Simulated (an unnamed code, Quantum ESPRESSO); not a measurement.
# Charging Hf(0001), 4 layers, one monolayer of H on top sites, part 5 of 6

Wanted: the capacitance of Hf(0001), 4 layers, one monolayer of H on top sites by the effective screening medium.

Quantum ESPRESSO 7.5; plane-wave DFT, PBE, GBRV ultrasoft pseudopotentials; geometry by the unnamed code with PAW datasets.

So far. Step 8 (Self-consistent run: charge 0.0532 e): Gauss's law asks for a slope of 180.95 q/A = 1.086 eV/Å in the gap; the run gives 1.085. Step 10 (Self-consistent run: constant Fermi level -4.5 eV): The message: “c_bands (1): too many bands are not converged”. The eigensolver gave up; a looser start, smaller mixing or the cg solver usually get past it.

**11. Self-consistent run: constant Fermi level -5.5 eV**

mu1.in reads:

```
&control
  prefix = 'mu1'
  outdir = './out'
  pseudo_dir = './pseudo'
  calculation = 'scf'
  tprnfor = .true.
/
&system
  ibrav = 0
  nat = 5
  ntyp = 2
  ecutwfc = 40
  ecutrho = 200
  occupations = 'smearing'
  smearing = 'mv'
  degauss = 0.02
  assume_isolated = 'esm'
  esm_bc = 'bc3'
  lgcscf = .true.
  gcscf_mu = -5.5
  gcscf_conv_thr = 0.001
/
&electrons
  conv_thr = 1e-09
  mixing_beta = 0.2
  electron_maxstep = 160
  mixing_mode = 'TF'
  diagonalization = 'rmm-davidson'
  diago_rmm_conv = .false.
  diago_full_acc = .true.
/
ATOMIC_SPECIES
  Hf  178.4900  hf_pbe_v1.uspp.F.UPF
  H   1.0080  h_pbe_v1.4.uspp.F.UPF
CELL_PARAMETERS angstrom
  3.19999999999411 0.00000000000000 0.00000000000000
  1.59999999999705 2.77128129210510 0.00000000000000
  0.00000000000000 0.00000000000000 25.59360000000000
ATOMIC_POSITIONS crystal
  Hf  0.666666666667 0.666666666667 -0.070281200908
  Hf  0.000000000000 0.000000000000 0.028618524092
  Hf  0.666666666667 0.666666666667 0.128087271376
  Hf  0.000000000000 0.000000000000 0.229405750978
  H   0.000000000000 0.000000000000 0.302370473226
K_POINTS automatic
  12 12 1 0 0 0
```

The run is started by

```
$ OMP_NUM_THREADS=1 mpirun -n 4 pw.x -nk 4 -in mu1.in > mu1.out
```

Log:

```text
[banner, memory and clock lines left out]
Program PWSCF v.7.5 starts

          URL

     Message from routine iosys:
     eigenvalues have to be converged: diago_rmm_conv=.TRUE.
     Message from routine setup:
     using ibrav=0 with symmetry is DISCOURAGED, use correct ibrav instead

     G-vector sticks info

     bravais-lattice index     =            0
     lattice parameter (alat)  =       6.0471  a.u.
     unit-cell volume          =    1531.6466 (a.u.)^3
     number of atoms/cell      =            5
     number of atomic types    =            2
     number of electrons       =        49.00
     number of Kohn-Sham states=           30
     kinetic-energy cutoff     =      40.0000  Ry
     charge density cutoff     =     200.0000  Ry
     scf convergence threshold =      1.0E-09
     mixing beta               =       0.2000
     number of iterations used =            8  TF        mixing
     Exchange-correlation=  SLA  PW   PBX  PBC
                           (   1   4   3   4   0   0   0)

     Effective Screening Medium Method
     Boundary Conditions: Vacuum-Slab-Metal
     total charge in unit cell        =   0.0000
     grid points for fit at edges     =        4

     >>>>> Grand-Canonical SCF is activated <<<<<
     Initial Total Charge  =     0.000000 e
     Target Fermi Energy   =    -5.500000 eV
     Thr. of Fermi Energy  =     0.001000 eV
     Wave-shift of Kerker  =     0.400000 bohr^-1
     Wave-shift of Hartree =     1.500000 bohr^-1
     Mixing Rate of Fermi  =     0.050000

     celldm(1)=   6.047124  celldm(2)=   0.000000  celldm(3)=   0.000000
     celldm(4)=   0.000000  celldm(5)=   0.000000  celldm(6)=   0.000000

     crystal axes: (cart. coord. in units of alat)
               a(1) = (   1.000000   0.000000   0.000000 )
               a(2) = (   0.500000   0.866025   0.000000 )
               a(3) = (   0.000000   0.000000   7.998000 )

     reciprocal axes: (cart. coord. in units 2 pi/alat)
               b(1) = (  1.000000 -0.577350  0.000000 )
               b(2) = (  0.000000  1.154701  0.000000 )
               b(3) = (  0.000000  0.000000  0.125031 )

     PseudoPot. # 1 for Hf read from file:
     ./pseudo/hf_pbe_v1.uspp.F.UPF
     Pseudo is Ultrasoft + core correction, Zval = 12.0
     Generated by new atomic code, or converted to UPF format
     Using radial grid of  921 points,  8 beta functions with:
                l(1) =   0
                l(2) =   0
                l(3) =   0
                l(4) =   1
                l(5) =   1
                l(6) =   2
                l(7) =   2
                l(8) =   3
     Q(r) pseudized with  6 coefficients,  rinner =    1.200   1.200   1.200
                                                       1.200   1.200   1.200
                                                       1.200

[...]
5        H      tau(   5) = (   0.0000000   0.0000000   2.4183590  )

     number of k points=    19  Marzari-Vanderbilt smearing, width (Ry)=  0.0200
                       cart. coord. in units 2pi/alat
        k(    1) = (   0.0000000   0.0000000   0.0000000), wk =   0.0138889
        k(    2) = (   0.0000000   0.0962250   0.0000000), wk =   0.0833333
        k(    3) = (   0.0000000   0.1924501   0.0000000), wk =   0.0833333
        k(    4) = (   0.0000000   0.2886751   0.0000000), wk =   0.0833333
        k(    5) = (   0.0000000   0.3849002   0.0000000), wk =   0.0833333
        k(    6) = (   0.0000000   0.4811252   0.0000000), wk =   0.0833333
        k(    7) = (   0.0000000  -0.5773503   0.0000000), wk =   0.0416667
        k(    8) = (   0.0833333   0.1443376   0.0000000), wk =   0.0833333
        k(    9) = (   0.0833333   0.2405626   0.0000000), wk =   0.1666667
        k(   10) = (   0.0833333   0.3367877   0.0000000), wk =   0.1666667
        k(   11) = (   0.0833333   0.4330127   0.0000000), wk =   0.1666667
        k(   12) = (   0.0833333  -0.6254628   0.0000000), wk =   0.1666667
        k(   13) = (   0.1666667   0.2886751   0.0000000), wk =   0.0833333
        k(   14) = (   0.1666667   0.3849002   0.0000000), wk =   0.1666667
        k(   15) = (   0.1666667  -0.6735753   0.0000000), wk =   0.1666667
        k(   16) = (   0.1666667  -0.5773503   0.0000000), wk =   0.0833333
        k(   17) = (   0.2500000  -0.7216878   0.0000000), wk =   0.0833333
        k(   18) = (   0.2500000  -0.6254628   0.0000000), wk =   0.1666667
        k(   19) = (   0.3333333  -0.5773503   0.0000000), wk =   0.0277778

     Dense  grid:    73183 G-vectors     FFT dimensions: (  27,  27, 225)

     Smooth grid:    52239 G-vectors     FFT dimensions: (  25,  25, 200)

     Check: negative core charge=   -0.000018

     Initial potential from superposition of free atoms

     starting charge      41.0000, renormalised to      49.0000

     negative rho (up, down):  5.079E-01 0.000E+00
     Starting wfcs are   53 randomized atomic wfcs

     Self-consistent Calculation

     iteration #  1     ecut=    40.00 Ry     beta= 0.20
     Davidson diagonalization with overlap
     ethr =  1.00E-05,  avg # of iterations = 94.2

     negative rho (up, down):  4.803E-01 0.000E+00

     total energy              =    -602.61833806 Ry
     estimated scf accuracy    <       6.66003740 Ry

     total charge of GC-SCF    =      -0.04030971 e
     the Fermi energy          =     -15.43636550 eV
                        (error :       9.93636550 eV)

     iteration #  2     ecut=    40.00 Ry     beta= 0.20
     Davidson diagonalization with overlap
     ethr =  1.00E-05,  avg # of iterations = 92.9

     negative rho (up, down):  4.608E-01 0.000E+00

     total energy              =    -633.17144219 Ry
     estimated scf accuracy    <       4.50129951 Ry

     total charge of GC-SCF    =       0.00055447 e
     the Fermi energy          =       7.83913347 eV
                        (error :      13.33913347 eV)

     iteration #  3     ecut=    40.00 Ry     beta= 0.20
     RMM-DIIS diagonalization

 %%%%%%%%%%%%%%%%%%%%%%%%%%%%%%%%%%%%%%%%%%%%%%%%%%%%%%%%%%%%%%%%%%%%%%%%%%%%%%
     Error in routine c_bands (1):
     too many bands are not converged
 %%%%%%%%%%%%%%%%%%%%%%%%%%%%%%%%%%%%%%%%%%%%%%%%%%%%%%%%%%%%%%%%%%%%%%%%%%%%%%

     stopping ...
[the rest left out]
```

The program stopped the run after its cycles had begun.

The message: “c_bands (1): too many bands are not converged”. The eigensolver gave up; a looser start, smaller mixing or the cg solver usually get past it.

**12. Self-consistent run: between two electrodes with a field of 0.002 Ry/bohr**

bc2 puts electrodes at both ends of the cell; esm_efield times the cell length sets the bias between them, and the slab stays neutral.

bc2.in reads:

```
&control
  prefix = 'bc2'
  outdir = './out'
  pseudo_dir = './pseudo'
  calculation = 'scf'
  tprnfor = .true.
/
&system
  ibrav = 0
  nat = 5
  ntyp = 2
  ecutwfc = 40
  ecutrho = 200
  occupations = 'smearing'
  smearing = 'mv'
  degauss = 0.02
  assume_isolated = 'esm'
  esm_bc = 'bc2'
  esm_efield = 0.002
/
&electrons
  conv_thr = 1e-07
  mixing_beta = 0.4
  electron_maxstep = 120
  mixing_mode = 'local-TF'
/
ATOMIC_SPECIES
  Hf  178.4900  hf_pbe_v1.uspp.F.UPF
  H   1.0080  h_pbe_v1.4.uspp.F.UPF
CELL_PARAMETERS angstrom
  3.19999999999411 0.00000000000000 0.00000000000000
  1.59999999999705 2.77128129210510 0.00000000000000
  0.00000000000000 0.00000000000000 25.59360000000000
ATOMIC_POSITIONS crystal
  Hf  0.666666666667 0.666666666667 -0.186325837067
  Hf  0.000000000000 0.000000000000 -0.087426112067
  Hf  0.666666666667 0.666666666667 0.012042635217
  Hf  0.000000000000 0.000000000000 0.113361114819
  H   0.000000000000 0.000000000000 0.186325837067
K_POINTS automatic
  12 12 1 0 0 0
```

The run is started by

```
$ OMP_NUM_THREADS=1 mpirun -n 4 pw.x -nk 4 -in bc2.in > bc2.out
```

Log:

```text
[banner, memory and clock lines left out]
Program PWSCF v.7.5 starts
[citation notice left out]

[...]
Message from routine setup:
[...]
bravais-lattice index     =            0
     lattice parameter (alat)  =       6.0471  a.u.
     unit-cell volume          =    1531.6466 (a.u.)^3
     number of atoms/cell      =            5
     number of atomic types    =            2
     number of electrons       =        49.00
     number of Kohn-Sham states=           30
     kinetic-energy cutoff     =      40.0000  Ry
     charge density cutoff     =     200.0000  Ry
     scf convergence threshold =      1.0E-07
     mixing beta               =       0.4000
     number of iterations used =            8  local-TF  mixing
     Exchange-correlation=  SLA  PW   PBX  PBC
                           (   1   4   3   4   0   0   0)

     Effective Screening Medium Method
     Boundary Conditions: Metal-Slab-Metal
     total charge in unit cell        =   0.0000
     field strength                   =   0.0020 Ry/a.u.
     grid points for fit at edges     =        4

[...]
PseudoPot. # 1 for Hf read from file:
     ./pseudo/hf_pbe_v1.uspp.F.UPF
     Pseudo is Ultrasoft + core correction, Zval = 12.0
     Generated by new atomic code, or converted to UPF format
     Using radial grid of  921 points,  8 beta functions with:
                l(1) =   0
                l(2) =   0
                l(3) =   0
                l(4) =   1
                l(5) =   1
                l(6) =   2
                l(7) =   2
                l(8) =   3
     Q(r) pseudized with  6 coefficients,  rinner =    1.200   1.200   1.200
                                                       1.200   1.200   1.200
                                                       1.200

     PseudoPot. # 2 for H  read from file:
     ./pseudo/h_pbe_v1.4.uspp.F.UPF
     Pseudo is Ultrasoft, Zval =  1.0
     Generated by new atomic code, or converted to UPF format
     Using radial grid of  615 points,  2 beta functions with:
                l(1) =   0
                l(2) =   0
     Q(r) pseudized with  8 coefficients,  rinner =    0.700

     atomic species   valence    mass     pseudopotential
     Hf               12.00   178.49000     Hf( 1.00)
     H                 1.00     1.00800     H ( 1.00)

      6 Sym. Ops. (no inversion) found

[...]
number of k points=    19  Marzari-Vanderbilt smearing, width (Ry)=  0.0200
[...]
Dense  grid:    73183 G-vectors     FFT dimensions: (  27,  27, 225)

     Smooth grid:    52239 G-vectors     FFT dimensions: (  25,  25, 200)

     Check: negative core charge=   -0.000018

     Initial potential from superposition of free atoms

     starting charge      41.0000, renormalised to      49.0000

     negative rho (up, down):  5.076E-01 0.000E+00
     Starting wfcs are   53 randomized atomic wfcs

     Self-consistent Calculation

     iteration #  1     ecut=    40.00 Ry     beta= 0.40
     Davidson diagonalization with overlap
     ethr =  1.00E-02,  avg # of iterations =  3.5

     negative rho (up, down):  4.716E-01 0.000E+00

     total energy              =    -639.69861489 Ry
     estimated scf accuracy    <      50.85496761 Ry

     iteration #  2     ecut=    40.00 Ry     beta= 0.40
[...]
negative rho (up, down):  4.690E-01 0.000E+00

[...]
total energy              =    -635.95638994 Ry
     estimated scf accuracy    <      21.55865280 Ry

     iteration #  3     ecut=    40.00 Ry     beta= 0.40
[...]
negative rho (up, down):  5.484E-01 0.000E+00

[...]
total energy              =    -635.29559641 Ry
     estimated scf accuracy    <       3.30916077 Ry

     iteration #  4     ecut=    40.00 Ry     beta= 0.40
[...]
negative rho (up, down):  5.698E-01 0.000E+00

[...]
total energy              =    -636.12942459 Ry
     estimated scf accuracy    <       0.41182924 Ry

     iteration #  5     ecut=    40.00 Ry     beta= 0.40
[...]
c_bands:  3 eigenvalues not converged
     c_bands:  2 eigenvalues not converged
     c_bands:  4 eigenvalues not converged
     c_bands:  5 eigenvalues not converged
     c_bands:  5 eigenvalues not converged
[...]
negative rho (up, down):  5.619E-01 0.000E+00

[...]
total energy              =    -637.58341145 Ry
     estimated scf accuracy    <      20.70497991 Ry

     iteration #  6     ecut=    40.00 Ry     beta= 0.40
[...]
c_bands:  5 eigenvalues not converged
     c_bands:  3 eigenvalues not converged
[...]
negative rho (up, down):  5.665E-01 0.000E+00

[...]
total energy              =    -637.60787478 Ry
     estimated scf accuracy    <      22.56064712 Ry

[...]
iteration # 39     ecut=    40.00 Ry     beta= 0.40
[...]
negative rho (up, down):  4.420E-01 0.000E+00

[...]
total energy              =    -636.84256758 Ry
     estimated scf accuracy    <       0.00000195 Ry

     iteration # 40     ecut=    40.00 Ry     beta= 0.40
[...]
negative rho (up, down):  4.419E-01 0.000E+00

[...]
total energy              =    -636.84260804 Ry
     estimated scf accuracy    <       0.00000064 Ry

     iteration # 41     ecut=    40.00 Ry     beta= 0.40
[...]
negative rho (up, down):  4.418E-01 0.000E+00

[...]
total energy              =    -636.84262150 Ry
     estimated scf accuracy    <       0.00000012 Ry

     iteration # 42     ecut=    40.00 Ry     beta= 0.40
[...]
c_bands:  3 eigenvalues not converged
[...]
negative rho (up, down):  4.418E-01 0.000E+00

[...]
End of self-consistent calculation

          k = 0.0000 0.0000 0.0000 (  6469 PWs)   bands (ev):

   -66.6946 -66.4949 -66.3532 -66.2077 -35.5266 -35.3297 -35.0116 -35.0071
   -35.0071 -34.9089 -34.9089 -34.7127 -34.7061 -34.7061 -34.5812 -34.5812
   -11.4073 -10.4867  -9.2743  -8.3454  -7.2635  -4.5320  -4.1121  -4.0532
    -3.3509  -3.3069  -3.3007  -3.2735  -3.2699  -3.0730

          k = 0.0000 0.0962 0.0000 (  6491 PWs)   bands (ev):

   -66.6922 -66.4925 -66.3508 -66.2054 -35.5169 -35.3216 -35.0533 -35.0162
   -35.0105 -34.9434 -34.9183 -34.7532 -34.7156 -34.7014 -34.6163 -34.5890
   -11.2051 -10.2944  -9.0806  -8.1376  -7.1758  -4.6083  -4.2765  -4.1700
    -3.6797  -3.5219  -3.3096  -3.1434  -3.0486  -2.8052

[...]
the Fermi energy is    -4.4776 ev

!    total energy              =    -636.84263484 Ry
     estimated scf accuracy    <       0.00000006 Ry
     smearing contrib. (-TS)   =      -0.00225454 Ry
     internal energy E=F+TS    =    -636.84038031 Ry

     The total energy is F=E-TS. E is the sum of the following terms:
     one-electron contribution =  -16833.97111003 Ry
     hartree contribution      =    8400.26164439 Ry
     xc contribution           =    -303.33264226 Ry
     ewald contribution        =    8100.20172759 Ry

     convergence has been achieved in  42 iterations

     negative rho (up, down):  4.418E-01 0.000E+00

     Forces acting on atoms (cartesian axes, Ry/au):

     atom    1 type  1   force =     0.00000000    0.00000000    0.01995047
     atom    2 type  1   force =     0.00000000    0.00000000   -0.02075365
     atom    3 type  1   force =     0.00000000    0.00000000    0.00076309
     atom    4 type  1   force =    -0.00000000   -0.00000000   -0.00168117
     atom    5 type  2   force =     0.00000000    0.00000000    0.00160519

     Total force =     0.028892     Total SCF correction =     0.000365

[...]
```

Read from the output:

| Quantity | Value |
| --- | --- |
| Fermi energy | -4.478 eV |
| slope of the potential below | -0.2475 eV/Å |
| vacuum line at the lower end of the cell, over the Fermi level | 5.795 eV |
| slope of the potential above | -0.2468 eV/Å |
| vacuum line at the upper end of the cell, over the Fermi level | 4.477 eV |

The potential energy, planar mean oscillates, so the rows of the table below give means over windows of 2.62 Å about each position, cut where the curve ends. Its maxima inside the range that stand out by 2 % of the span (Å: eV): -3.5: -0.435, -0.9: -0.567, 1.6: -0.409, 6.1: 6.04. Its minima: -5.1: -7.81, -1.9: -7.42, 0.6: -7.42, 3.3: -8.05.

Electrostatic potential energy of an electron; zero at the Fermi level. Potential energy, planar mean against z; means over each step:

```tsv
z (Å)	potential energy, planar mean (eV)
-11.43	5.46
-8.81	4.78
-6.19	-0.329
-3.57	-4.85
-0.95	-4.85
1.67	-4.79
4.29	-0.136
6.91	5.87
9.53	5.28
12.15	4.73
```

The set field of 0.051 V/Å over 25.6 Å is a bias of 1.32 V; the two ends of the cell differ by 1.32 eV. The slope in the vacuum is 0.247 eV/Å in size, more than the set field: the sheet's own dipole step, 1.98 eV at zero charge, adds to what the vacuum must drop, and the slab carries little of it.

(Continued in part 6 of 6.)

[Logs are printed without paths, hosts, clocks, repeated set-up lines and the standing remarks that a program may print on its own settings, such as how far it seeks lower states.]

[Hosts, paths, dates, database ids (printed as entryN), source tags and the programs' standing remarks are cut or masked in the printed files.]

[Maps of the electrostatic potential energy from the unnamed code leave out the sawtooth potential of an applied field or a dipole correction, so their vacuum need not be flat; planar profiles and work functions include it.]
